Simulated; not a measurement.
## 2H-MoS2 on Zr(0001): work function and capacitance

How does 2H-MoS2 on Zr(0001) act as a gate dielectric or work-function layer?

Calculated with an electronic-structure code; plane-wave DFT, LDA, built-in PAW.

## 1. Set-up

The cell holds 4 atoms: 4 Zr. Its edges and angles: a = 3.180 Å, b = 3.180 Å, c = 25.815 Å, α = 90.0°, β = 90.0°, γ = 120.0°. Vacuum lies along c.

## 2. The bare metal

The metal alone, strained to the film's lattice, gives the work function from which the change is counted. The dipole correction removes the false field that a one-sided slab makes across the periodic vacuum, so each face gets a flat vacuum level of its own.

input.yaml reads:

```yaml
crystal:
  lattice:
    - [3.18, 0.0, 0.0]
    - [-1.59, 2.753960784, 0.0]
    - [0.0, 0.0, 25.815016136]
  atoms:
    - { symbol: Zr, position: [0.33333333, 0.66666667, 0.3486342969] }
    - { symbol: Zr, position: [0.0, 0.0, 0.4495447656] }
    - { symbol: Zr, position: [0.33333333, 0.66666667, 0.5504552344] }
    - { symbol: Zr, position: [0.0, 0.0, 0.6513657031] }
kpoints:
  mp_grid: { grid: [12, 12, 1] }
hamiltonian:
  xc: lda
scf:
  occupations: { method: fermi_dirac, width: 0.1 }
  convergence: { dr2_threshold: 1.0e-09 }
efield:
  axis: 3
  dipole_correction: true
  ramp_position: 0.97
  ramp_width: 0.06
relax:
  f_tol: 0.005
  max_steps: 90
  constraints: [{ sites: [0, 1] }]
output:
  write_potential: true
  write_density: true
  volumetric_format: npy
```

On the command line:

```bash
dft run input.yaml --threads 4 --pin off --max-ram 8192MiB --backend cpu --events-out ev --progress --plain --runs-dir out
```

Numbers of over 12 decimals in the logs are rounded to 6 here.

Output:

```text
Engine: dft, aarch64-unknown-linux-gnu
Pseudopotentials: kind: paw
Pseudopotential: Zr, paw, valence charge 12, recommended cutoff 420 eV (normal), Zr.paw
Functional definition: SPW92
  exchange = slater_x
  correlation = pw_c
Crystal: 4 atoms, lattice volume = 226.077 Å³
Basis set: ecut = 420 eV, 4419 PW (Γ)
Bands: 29, of which v1, the nominal top of the filled ones, is band 24 counted from 1 (23 counted from 0)
Symmetry: 6 space group operations
k-points: 19 of 144 (time reversal used)
Non-local potential: Zr, projectors of the file, l = 0: 3, l = 1: 2, l = 2: 2, l = 3: 2
PAW form: soft (Blöchl's): semilocal exchange-correlation on the pseudo side does not see the compensation charge
PAW frozen core: Zr, regenerated for the run's functional, and the local potential with it (the file was generated under x = pbe(κ = 0.804, μ = 0.219515), c = pbe(β = 0.066725))
PAW one-centre angular grid: Zr, 590 points (default); XC on 64 Gauss nodes
Initial density: superposition of atomic densities (neutral atoms: chi_scale 0, normalization atom), corrected by the library's trained network
Initial wavefunctions: pseudopotential atomic-orbital guess
Functional: x = slater, c = lda
SCF iter   1: F=—  HF=-16307.795020 eV  |F-HF|=—  |Δ(HF+E_count)|=         —  Δρ=6.45e-3  dr2=1.22e0  ethr=1.77e-3  p=-0.000 e·Å  D=-5.31e-15 V/Å  ΔV_dip=0.00 eV  dr2_dipole=1.80e-6  V_vac-E_F(+/−)=4.53/4.53 eV  ⟨swp⟩=5.8  Hψ=5360  notcnv=0
efield: sawtooth ramp at fractional position 0.9700 (set: `efield.ramp_position`, or a place that a band, a saddle search or an elastic batch's reference lends), width 0.0600; the density the first Hamiltonian is built on has a dipole p = -0.000 e·Å; the dipole correction subtracts the counter field D = -5.31e-15 V/Å, which shifts the + side's vacuum level by +0.00 eV against the − side's; the planar-averaged density in the ramp window peaks in size at 2.4e-5 e/Å³
automatic band count: the SCF goes on with 34 bands, as 29 were too few: the levels above may hold too much charge
preconditioner: auto → LDOS  [metal: Δε(μ)=0.011 eV  Ē_g=3.217 eV  σ=0.100 eV  W_gap=0.03  n_scr=16 (ndim 8)  ℏωp=9.9 eV  f_vac=0.520  D(μ)=7.20/eV (n_scr^D=60)  β→1.0]
SCF iter   2: F=—  HF=-16307.766501 eV  |F-HF|=—  |Δ(HF+E_count)|=   2.85e-2  Δρ=1.43e-3  dr2=1.60e-2  ethr=1.77e-3  p=0.000 e·Å  D=1.28e-5 V/Å  ΔV_dip=-0.00 eV  dr2_dipole=1.68e-6  V_vac-E_F(+/−)=4.43/4.43 eV  ⟨swp⟩=1.0  Hψ=798  notcnv=0
SCF iter   3: F=—  HF=-16307.766245 eV  |F-HF|=—  |Δ(HF+E_count)|=   2.56e-4  Δρ=5.58e-4  dr2=5.07e-3  ethr=3.32e-5  p=-0.000 e·Å  D=-2.84e-6 V/Å  ΔV_dip=0.00 eV  dr2_dipole=9.15e-8  V_vac-E_F(+/−)=4.44/4.44 eV  ⟨swp⟩=2.5  Hψ=971  notcnv=0
SCF iter   4: F=—  HF=-16307.766015 eV  |F-HF|=—  |Δ(HF+E_count)|=   2.31e-4  Δρ=1.50e-4  dr2=2.86e-4  ethr=1.06e-5  p=-0.000 e·Å  D=-1.85e-6 V/Å  ΔV_dip=0.00 eV  dr2_dipole=8.39e-11  V_vac-E_F(+/−)=4.43/4.43 eV  ⟨swp⟩=1.4  Hψ=789  notcnv=0
SCF iter   5: F=—  HF=-16307.766028 eV  |F-HF|=—  |Δ(HF+E_count)|=   1.36e-5  Δρ=4.34e-5  dr2=7.88e-6  ethr=5.95e-7  p=-0.000 e·Å  D=-8.98e-7 V/Å  ΔV_dip=0.00 eV  dr2_dipole=4.98e-10  V_vac-E_F(+/−)=4.43/4.43 eV  ⟨swp⟩=1.8  Hψ=745  notcnv=0
SCF iter   6: F=—  HF=-16307.766032 eV  |F-HF|=—  |Δ(HF+E_count)|=   3.42e-6  Δρ=1.47e-5  dr2=8.03e-7  ethr=1.64e-8  p=-0.000 e·Å  D=-6.00e-7 V/Å  ΔV_dip=0.00 eV  dr2_dipole=7.99e-11  V_vac-E_F(+/−)=4.43/4.43 eV  ⟨swp⟩=2.3  Hψ=1040  notcnv=0
SCF iter   7: F=—  HF=-16307.765905 eV  |F-HF|=—  |Δ(HF+E_count)|=   1.27e-4  Δρ=4.63e-6  dr2=1.07e-7  ethr=1.67e-9  p=-0.000 e·Å  D=-3.08e-7 V/Å  ΔV_dip=0.00 eV  dr2_dipole=4.34e-12  V_vac-E_F(+/−)=4.43/4.43 eV  ⟨swp⟩=2.1  Hψ=979  notcnv=0
SCF iter   8: F=—  HF=-16307.765905 eV  |F-HF|=—  |Δ(HF+E_count)|=   1.19e-7  Δρ=1.31e-6  dr2=1.02e-8  ethr=2.23e-10  p=-0.000 e·Å  D=-1.34e-7 V/Å  ΔV_dip=0.00 eV  dr2_dipole=2.13e-13  V_vac-E_F(+/−)=4.43/4.43 eV  ⟨swp⟩=2.1  Hψ=934  notcnv=0
SCF iter   9: F=-16307.765905 eV  HF=-16307.765905 eV  |F-HF|=8.73e-11  |Δ(HF+E_count)|=   1.33e-8  Δρ=3.34e-7  dr2=5.16e-10  ethr=2.08e-12  p=-0.000 e·Å  D=-4.18e-8 V/Å  ΔV_dip=0.00 eV  dr2_dipole=1.11e-13  V_vac-E_F(+/−)=4.43/4.43 eV  ⟨swp⟩=8.5  Hψ=3830  notcnv=0
SCF 1 converged in 9 iterations: F = -16307.765905 eV  dr2 = 5.16e-10
  greatest PAW one-centre occupation: 0.998 electrons in one spin orbital (limit 2), on the Zr atom at site 3 (counted from 0), in its partial waves of l = 0
relax step   1: F+E_penalty+E_count = -16307.76590463 eV  Δ(F+E_penalty+E_count) = +0.000e0 eV  max|allowed force component| = 6.679e-1 eV/Å  Δτ_max = 0.0000 Å  (9 SCF iters, accepted)
Bands: 34, of which v1, the nominal top of the filled ones, is band 24 counted from 1 (23 counted from 0)
Initial density: handed on by an earlier stage of this run
Initial wavefunctions: those handed on with the density
iter 1 solved again at ethr=2.81e-3 eV; its pass at ethr=3.10e-3 eV (dr2=1.35e0 eV) is discarded
SCF iter   1: F=—  HF=-16307.956154 eV  |F-HF|=—  |Δ(HF+E_count)|=         —  Δρ=7.96e-3  dr2=1.38e0  ethr=2.81e-3  p=-0.000 e·Å  D=-2.20e-8 V/Å  ΔV_dip=0.00 eV  dr2_dipole=4.70e-5  V_vac-E_F(+/−)=4.44/4.44 eV  ⟨swp⟩=1.1  Hψ=2500  notcnv=0
efield: sawtooth ramp at fractional position 0.9700 (set: `efield.ramp_position`, or a place that a band, a saddle search or an elastic batch's reference lends), width 0.0600; the density the first Hamiltonian is built on has a dipole p = -0.000 e·Å; the dipole correction subtracts the counter field D = -2.20e-8 V/Å, which shifts the + side's vacuum level by +0.00 eV against the − side's; the planar-averaged density in the ramp window peaks in size at 4.3e-7 e/Å³
preconditioner: auto → LDOS  [metal: Δε(μ)=0.057 eV  Ē_g=3.310 eV  σ=0.100 eV  W_gap=0.14  n_scr=16 (ndim 8)  ℏωp=9.9 eV  f_vac=0.529  D(μ)=6.55/eV (n_scr^D=24)  β→1.0]
SCF iter   2: F=—  HF=-16307.883256 eV  |F-HF|=—  |Δ(HF+E_count)|=   7.29e-2  Δρ=4.96e-3  dr2=3.64e-1  ethr=2.81e-3  p=0.012 e·Å  D=1.00e-2 V/Å  ΔV_dip=-0.26 eV  dr2_dipole=2.32e-2  V_vac-E_F(+/−)=4.16/4.42 eV  ⟨swp⟩=2.3  Hψ=983  notcnv=0
SCF iter   3: F=—  HF=-16307.848861 eV  |F-HF|=—  |Δ(HF+E_count)|=   3.44e-2  Δρ=1.40e-3  dr2=1.81e-2  ethr=7.58e-4  p=0.005 e·Å  D=3.67e-3 V/Å  ΔV_dip=-0.09 eV  dr2_dipole=1.20e-4  V_vac-E_F(+/−)=4.33/4.43 eV  ⟨swp⟩=2.0  Hψ=1061  notcnv=0
SCF iter   4: F=—  HF=-16307.846062 eV  |F-HF|=—  |Δ(HF+E_count)|=   2.80e-3  Δρ=3.84e-4  dr2=1.38e-3  ethr=3.77e-5  p=0.004 e·Å  D=3.08e-3 V/Å  ΔV_dip=-0.08 eV  dr2_dipole=5.08e-4  V_vac-E_F(+/−)=4.35/4.43 eV  ⟨swp⟩=2.4  Hψ=1088  notcnv=0
[...]
SCF iter   6: F=—  HF=-16307.850766 eV  |F-HF|=—  |Δ(HF+E_count)|=   6.31e-7  Δρ=1.60e-5  dr2=3.45e-6  ethr=7.39e-8  p=0.001 e·Å  D=5.14e-4 V/Å  ΔV_dip=-0.01 eV  dr2_dipole=2.18e-7  V_vac-E_F(+/−)=4.42/4.43 eV  ⟨swp⟩=2.2  Hψ=826  notcnv=0
SCF iter   7: F=—  HF=-16307.850635 eV  |F-HF|=—  |Δ(HF+E_count)|=   1.31e-4  Δρ=9.32e-6  dr2=7.57e-7  ethr=7.18e-9  p=0.000 e·Å  D=3.50e-4 V/Å  ΔV_dip=-0.01 eV  dr2_dipole=7.19e-10  V_vac-E_F(+/−)=4.42/4.43 eV  ⟨swp⟩=2.3  Hψ=1020  notcnv=0
SCF iter   8: F=—  HF=-16307.850635 eV  |F-HF|=—  |Δ(HF+E_count)|=   3.56e-8  Δρ=1.96e-6  dr2=1.42e-8  ethr=1.58e-9  p=0.000 e·Å  D=2.94e-4 V/Å  ΔV_dip=-0.01 eV  dr2_dipole=1.64e-10  V_vac-E_F(+/−)=4.42/4.43 eV  ⟨swp⟩=2.5  Hψ=980  notcnv=0
SCF iter   9: F=—  HF=-16307.850635 eV  |F-HF|=—  |Δ(HF+E_count)|=   7.63e-9  Δρ=6.86e-7  dr2=1.74e-9  ethr=2.96e-11  p=0.000 e·Å  D=2.84e-4 V/Å  ΔV_dip=-0.01 eV  dr2_dipole=8.14e-14  V_vac-E_F(+/−)=4.42/4.43 eV  ⟨swp⟩=2.6  Hψ=1187  notcnv=0
SCF iter  10: F=-16307.850635 eV  HF=-16307.850635 eV  |F-HF|=4.91e-11  |Δ(HF+E_count)|=  7.88e-10  Δρ=2.35e-7  dr2=3.09e-10  ethr=2.08e-12  p=0.000 e·Å  D=2.81e-4 V/Å  ΔV_dip=-0.01 eV  dr2_dipole=6.01e-12  V_vac-E_F(+/−)=4.42/4.43 eV  ⟨swp⟩=8.1  Hψ=3508  notcnv=0
SCF 3 converged in 10 iterations: F = -16307.850635 eV  dr2 = 3.09e-10
relax step   3: F+E_penalty+E_count = -16307.85063515 eV  Δ(F+E_penalty+E_count) = -4.720e-3 eV  max|allowed force component| = 9.072e-2 eV/Å  Δτ_max = 0.0846 Å  (10 SCF iters, accepted)
SCF iter   1: F=—  HF=-16307.854185 eV  |F-HF|=—  |Δ(HF+E_count)|=         —  Δρ=1.53e-3  dr2=1.22e-1  ethr=2.57e-3  p=0.000 e·Å  D=2.81e-4 V/Å  ΔV_dip=-0.01 eV  dr2_dipole=2.33e-2  V_vac-E_F(+/−)=4.42/4.43 eV  ⟨swp⟩=2.1  Hψ=1068  notcnv=0
efield: sawtooth ramp at fractional position 0.9700 (set: `efield.ramp_position`, or a place that a band, a saddle search or an elastic batch's reference lends), width 0.0600; the density the first Hamiltonian is built on has a dipole p = 0.000 e·Å; the dipole correction subtracts the counter field D = 2.81e-4 V/Å, which shifts the + side's vacuum level by -0.01 eV against the − side's; the planar-averaged density in the ramp window peaks in size at 1.7e-7 e/Å³
preconditioner: auto → LDOS  [metal: Δε(μ)=0.017 eV  Ē_g=3.282 eV  σ=0.100 eV  W_gap=0.04  n_scr=16 (ndim 8)  ℏωp=9.9 eV  f_vac=0.528  D(μ)=6.74/eV (n_scr^D=36)  β→1.0]
SCF iter   2: F=—  HF=-16307.851750 eV  |F-HF|=—  |Δ(HF+E_count)|=   2.44e-3  Δρ=3.80e-4  dr2=2.21e-3  ethr=2.55e-4  p=-0.000 e·Å  D=-3.10e-5 V/Å  ΔV_dip=0.00 eV  dr2_dipole=1.72e-4  V_vac-E_F(+/−)=4.43/4.43 eV  ⟨swp⟩=1.0  Hψ=798  notcnv=0
SCF iter   3: F=—  HF=-16307.851693 eV  |F-HF|=—  |Δ(HF+E_count)|=   5.66e-5  Δρ=2.01e-4  dr2=4.62e-4  ethr=4.59e-6  p=0.000 e·Å  D=2.80e-4 V/Å  ΔV_dip=-0.01 eV  dr2_dipole=2.16e-5  V_vac-E_F(+/−)=4.42/4.43 eV  ⟨swp⟩=2.1  Hψ=852  notcnv=0
SCF iter   4: F=—  HF=-16307.851650 eV  |F-HF|=—  |Δ(HF+E_count)|=   4.28e-5  Δρ=5.73e-5  dr2=7.78e-5  ethr=9.62e-7  p=0.000 e·Å  D=3.53e-4 V/Å  ΔV_dip=-0.01 eV  dr2_dipole=2.67e-6  V_vac-E_F(+/−)=4.42/4.43 eV  ⟨swp⟩=2.1  Hψ=863  notcnv=0
SCF iter   5: F=—  HF=-16307.851651 eV  |F-HF|=—  |Δ(HF+E_count)|=   9.50e-7  Δρ=1.65e-5  dr2=4.42e-6  ethr=1.62e-7  p=0.001 e·Å  D=4.09e-4 V/Å  ΔV_dip=-0.01 eV  dr2_dipole=2.33e-7  V_vac-E_F(+/−)=4.42/4.43 eV  ⟨swp⟩=1.2  Hψ=660  notcnv=0
SCF iter   6: F=—  HF=-16307.851519 eV  |F-HF|=—  |Δ(HF+E_count)|=   1.32e-4  Δρ=5.25e-6  dr2=3.62e-7  ethr=9.20e-9  p=0.001 e·Å  D=4.65e-4 V/Å  ΔV_dip=-0.01 eV  dr2_dipole=3.77e-9  V_vac-E_F(+/−)=4.42/4.43 eV  ⟨swp⟩=2.0  Hψ=833  notcnv=0
SCF iter   7: F=—  HF=-16307.851519 eV  |F-HF|=—  |Δ(HF+E_count)|=   3.13e-9  Δρ=1.89e-6  dr2=2.01e-8  ethr=7.53e-10  p=0.001 e·Å  D=5.09e-4 V/Å  ΔV_dip=-0.01 eV  dr2_dipole=4.25e-11  V_vac-E_F(+/−)=4.42/4.43 eV  ⟨swp⟩=2.2  Hψ=1010  notcnv=0
SCF iter   8: F=—  HF=-16307.851519 eV  |F-HF|=—  |Δ(HF+E_count)|=  5.80e-10  Δρ=6.19e-7  dr2=1.80e-9  ethr=4.19e-11  p=0.001 e·Å  D=5.20e-4 V/Å  ΔV_dip=-0.01 eV  dr2_dipole=6.27e-11  V_vac-E_F(+/−)=4.42/4.43 eV  ⟨swp⟩=2.6  Hψ=1148  notcnv=0
SCF iter   9: F=-16307.851519 eV  HF=-16307.851519 eV  |F-HF|=4.18e-11  |Δ(HF+E_count)|=  5.84e-10  Δρ=1.96e-7  dr2=1.61e-10  ethr=2.08e-12  p=0.001 e·Å  D=5.23e-4 V/Å  ΔV_dip=-0.01 eV  dr2_dipole=2.46e-13  V_vac-E_F(+/−)=4.42/4.43 eV  ⟨swp⟩=8.0  Hψ=3526  notcnv=0
SCF 4 converged in 9 iterations: F = -16307.851519 eV  dr2 = 1.61e-10
relax step   4: F+E_penalty+E_count = -16307.85151937 eV  Δ(F+E_penalty+E_count) = -8.842e-4 eV  max|allowed force component| = 1.396e-3 eV/Å  Δτ_max = 0.0240 Å  (9 SCF iters, accepted)
NSCF: frozen V_eff on 19 k-points
the band table was solved once a step of the walk had ended and its energy, with any forces and stress, was formed, with the checks that follow a solve (2947 applications of the Hamiltonian). They found nothing against the state; the energy, forces and stress were not computed again (output.eigenvalues in the input reference)
WARN: The output density's exchange-correlation potential varies sharply where the density is thin. Do not read a vacuum level from v_tot or v_xc, or from such a field of the output density. On a cell that repeats whose density bears no net charge and no dipole along the vacuum's axis use v_es (v_loc + v_h of the components); under efield.dipole_correction with no amplitude use v_es + v_field, which holds any externa [...]
SCF converged after 9 iterations
Free energy (F): -16307.851519 eV
Harris-Foulkes:  -16307.851519 eV  (|F-HF|=4.18e-11)
Internal energy: -16307.633596 eV  (E = F + TS)
E sigma→0 (E₀):  -16307.742558 eV
Entropy (-TS):   -0.217923 eV (-54.481 meV/atom)
Fermi energy:    3.122456 eV
Dipole field:    D = 0.000524 V/Å  (p = 0.000655 e·Å, saw-weighted, corrected)
Work function:   Φ+ = 4.4167 eV   Φ− = 4.4302 eV
Levels:          The Fermi level and band energies are counted from a zero that moves with the ramp; work functions are not
--- Per-component energies (eV) ---
  E_band       = -902.388898
  E_kinetic    = 1331.691892
  E_local      = -41277.690326  (includes V_loc(G=0)·N_el)
  E_nonlocal   = 341.543184
  E_hartree    = 19898.323108
  E_xc         = -638.845547
  E_vxc        = -758.486567  (∫ρ·V_xc dr)
  E_paw        = -11397.915968  (= ΣΔE_a)
  E_vpaw       = -336.094237  (= ΣTr[D̂ρ^β])
  E_aug_tail   = 0.000093  (compensation charges beyond the density's cutoff)
  E_efield     = 0.000000  (sawtooth field / dipole correction)
  E_vefield    = 0.001675  (∫n·V_field dr)
  E_ewald      = 15433.778364
  E_core_change = 1.481604  (= ΣΔE_core)
  E_smearing   = -0.217923  (= −TS)
  E_closure    = 0.000000  (closes the sum)
  Σ components = -16307.851519   (vs F -16307.851519, Δ=0.00e0)
--- Forces (eV/Å), atoms counted from 1 ---
  atom   1  Zr     0.00000000    -0.00000000     0.68346354
  atom   2  Zr    -0.00000000     0.00000000    -0.68169989
  atom   3  Zr     0.00000000    -0.00000000    -0.00139620
  atom   4  Zr     0.00000000     0.00000000    -0.00057866
  max |Σ_I F_I| component: 2.11e-4 eV/Å
--- Band table (eV; the first three rows and the last of 19) ---
  k-point 0: bands = [... 20 lower, 2.8956, 3.1254, 3.6051, 3.8659, 3.8659, 3.9049, 3.9780, 3.9780, ... 6 higher]
  k-point 1: bands = [... 20 lower, 2.7988, 3.1460, 3.3649, 3.5398, 3.7524, 3.8979, 4.0244, 4.1343, ... 6 higher]
  k-point 2: bands = [... 20 lower, 2.4694, 2.7896, 2.9814, 3.2125, 3.3895, 3.5384, 3.9907, 4.2155, ... 6 higher]
  k-point 18: bands = [... 20 lower, 2.0826, 2.3099, 2.4280, 3.2287, 3.2471, 3.2714, 3.3238, 3.4003, ... 6 higher]
--- Relaxed structure (4 steps of the walk, 4 accepted, 0 SCFs on fresh bases) ---
  F+E_penalty+E_count = -16307.85151937 eV   max|allowed force component| = 1.396e-3 eV/Å
  atoms:
    - { symbol: Zr, position: [0.333333, 0.666667, 0.348634] }
    - { symbol: Zr, position: [-1.850371700815422e-17, 2.7755575615628914e-17, 0.449545] }
    - { symbol: Zr, position: [0.333333, 0.666667, 0.549485] }
    - { symbol: Zr, position: [-3.2544532374149364e-17, 2.7755575615628907e-17, 0.642018] }
```

Run time: 21 s. Hardware: 4 threads of Arm Neoverse N1, shared host; peak memory 0.54 GiB; 81 s of CPU time.

Step by step:

```csv
step,energy less that of the first step (eV),largest force component (eV/Å)
1,0.0000,0.6679
2,-0.0800,0.2115
3,-0.0847,0.0907
4,-0.0856,0.0014
```

Forces are held to the 6 operations that the run works with; a distortion that breaks them can't arise in this run.

The atoms that moved most (Å):

```csv
atom,dx,dy,dz,length
Zr4,0.000,0.000,-0.241,0.241
Zr3,0.000,0.000,-0.025,0.025
```

This step gave:

```yaml
energy_at_zero_smearing: -16307.7426 eV
work_function_upper_face: 4.417 eV
dipole_along_the_normal: 6.55e-4 e·Å
```

Running mean over 2.605 and then 6.263 Å of the planar mean; the ramp of the sawtooth is left out. Table of electron's electrostatic potential energy less the Fermi level by z:

z (Å), electron's electrostatic potential energy less the Fermi level (eV) and a bar from the least value:
```
        4       4.22 ##############################
        5       3.17 ###########################
        6       1.22 #######################
        7      -0.83 ##################
        8      -2.85 #############
        9      -4.88 #########
       10      -6.83 ####
       11      -8.15 #
       12      -8.48 #
       13      -8.69 
       14      -8.73 
       15      -8.12 #
       16      -6.41 #####
       17      -4.40 ##########
       18      -2.31 ###############
       19      -0.04 ####################
       20       2.08 #########################
       21       3.76 #############################
       22       4.33 ##############################
```

The relaxation took 4 steps and lowered the energy by 0.086 eV; the largest force on the free atoms ends at 0.0014 eV/Å.

The work function of the upper face is 4.42 eV.

(Part 1 of 6 ends here.)

[Logs are printed without paths, hosts, clocks, repeated set-up lines and the standing remarks that a program may print on its own settings, such as how far it seeks lower states.]

[Hosts, paths, dates, database ids (printed as entryN), source tags and the programs' standing remarks are cut or masked in the printed files.]

[Maps of the electrostatic potential energy from the program leave out the sawtooth potential of an applied field or a dipole correction, so their vacuum need not be flat; planar profiles and work functions include it.]
